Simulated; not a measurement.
Records of electronic-structure calculations.

```
NbGe2As4 monolayer in a perpendicular field
1.0
     3.65248    0.00000    0.00000
    -1.82624    3.16314    0.00000
     0.00000    0.00000   28.12908
As Ge Nb
4 2 1
Direct
  0.00000 0.00000 0.31995
  0.33333 0.66667 0.44663
  0.33333 0.66667 0.55337
  0.00000 0.00000 0.68005
  0.33333 0.66667 0.36120
  0.33333 0.66667 0.63880
  0.00000 0.00000 0.50000
# method: plane-wave DFT, PBEsol-D3(BJ), built-in PAW (and 2 further levels or steps)
# program: unnamed code
# settings of one run: cutoff 420 eV, 12×12×1 k-mesh, smearing width 0.02585 eV, 1 layers, stack NbGe2As4 monolayer, PAW set soft 2
# cost: 11 runs, 5.7 min in all on 4 threads of AMD EPYC 9R14 (Zen 4), shared host (the runs of this entry)
# notes: The program’s warnings: xc potential rough in thin density. The first relaxation ran with spin and lost its moment, and the later runs have none; other magnetic states were not tried. Spin-orbit coupling is left out. The outer anions sit over the metal atoms, one of several polytypes of such layers and not the lowest for every compound.
# gap without field: none
# work function, upper face: 5.08 eV
# equivalent conductor thickness, atoms held: 12.4 Å
# equivalent conductor thickness, atoms relaxed: 12.4 Å
```

[Logs are printed without paths, hosts, clocks, repeated set-up lines and the standing remarks that a program may print on its own settings, such as how far it seeks lower states.]

[Hosts, paths, dates, database ids (printed as entryN), source tags and the programs' standing remarks are cut or masked in the printed files.]

[Maps of the electrostatic potential energy from the program leave out the sawtooth potential of an applied field or a dipole correction, so their vacuum need not be flat; planar profiles and work functions include it.]
